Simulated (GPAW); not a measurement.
# Calculated records

Some values are withheld and marked by numbers in brackets.

**As K-edge XANES of zinc-blende (AlAs)₁₋ₓ(InAs)ₓ at x = 0.875**

The cell holds 16 atoms: 7 In, 8 As and 1 Al. Its edges and angles: a = 8.497 Å, b = 8.497 Å, c = 8.497 Å, α = 60.0°, β = 60.0°, γ = 60.0°. 16-atom zinc-blende cell, 7 of 8 Al sites taken by In at random, lattice constants typed for the ends and interpolated (Vegard), atoms relaxed.

```
method                        : X-ray absorption from dipole matrix elements to empty bands, plane-wave PAW LDA (and 2 further levels or steps)
program                       : GPAW 26.7.0
settings of one run           : absorber element As, edge K, core hole XCH, cutoff 400 eV, 3×3×3 k-mesh, smearing width 0.1 eV, charge keyword -1 e, hole distance 8.497 Å, k mesh spectrum 4×4×4, empty bands 221, core width tabulated 2.14 eV
cost                          : 6 runs, 27 min in all on 4 MPI ranks of Arm Neoverse V2, shared host (the runs of this entry)
absorber and edge             : As K, atom 2 of the ground-state input (counted from 1)
surroundings                  : [1]
highest intensity below 24 eV : 3.4 eV above the zero, height 1.57
```

**Question.** What are the withheld values?

[1] surroundings (zinc-blende (AlAs)1-x(InAs)x, x = 0.875): 4 In at 2.60 Å (tetrahedral). The As K edge of atom 2, with 4 In at 2.60 Å (tetrahedral), has its highest intensity of the first 24 eV at 3.4 eV above the zero, 1.6 times the mean level of the first 20 eV (Gaussian full width 2.14 eV up to 4 eV, rising linearly to 3.5 eV at 25 eV).

[Logs are printed without paths, hosts, clocks, repeated set-up lines and the standing remarks that a program may print on its own settings, such as how far it seeks lower states.]

[Hosts, paths, dates, database ids (printed as entryN), source tags and the programs' standing remarks are cut or masked in the printed files.]

[Lists of maxima count a maximum above −3 eV only where it reaches 4 % of the highest in the window and stands out from its surroundings by 2 % of it (1.5 % where it reaches 55 %); shoulders and weaker maxima are passed over, and of the rest the first, up to two pre-edge ones and the few strongest are named.]
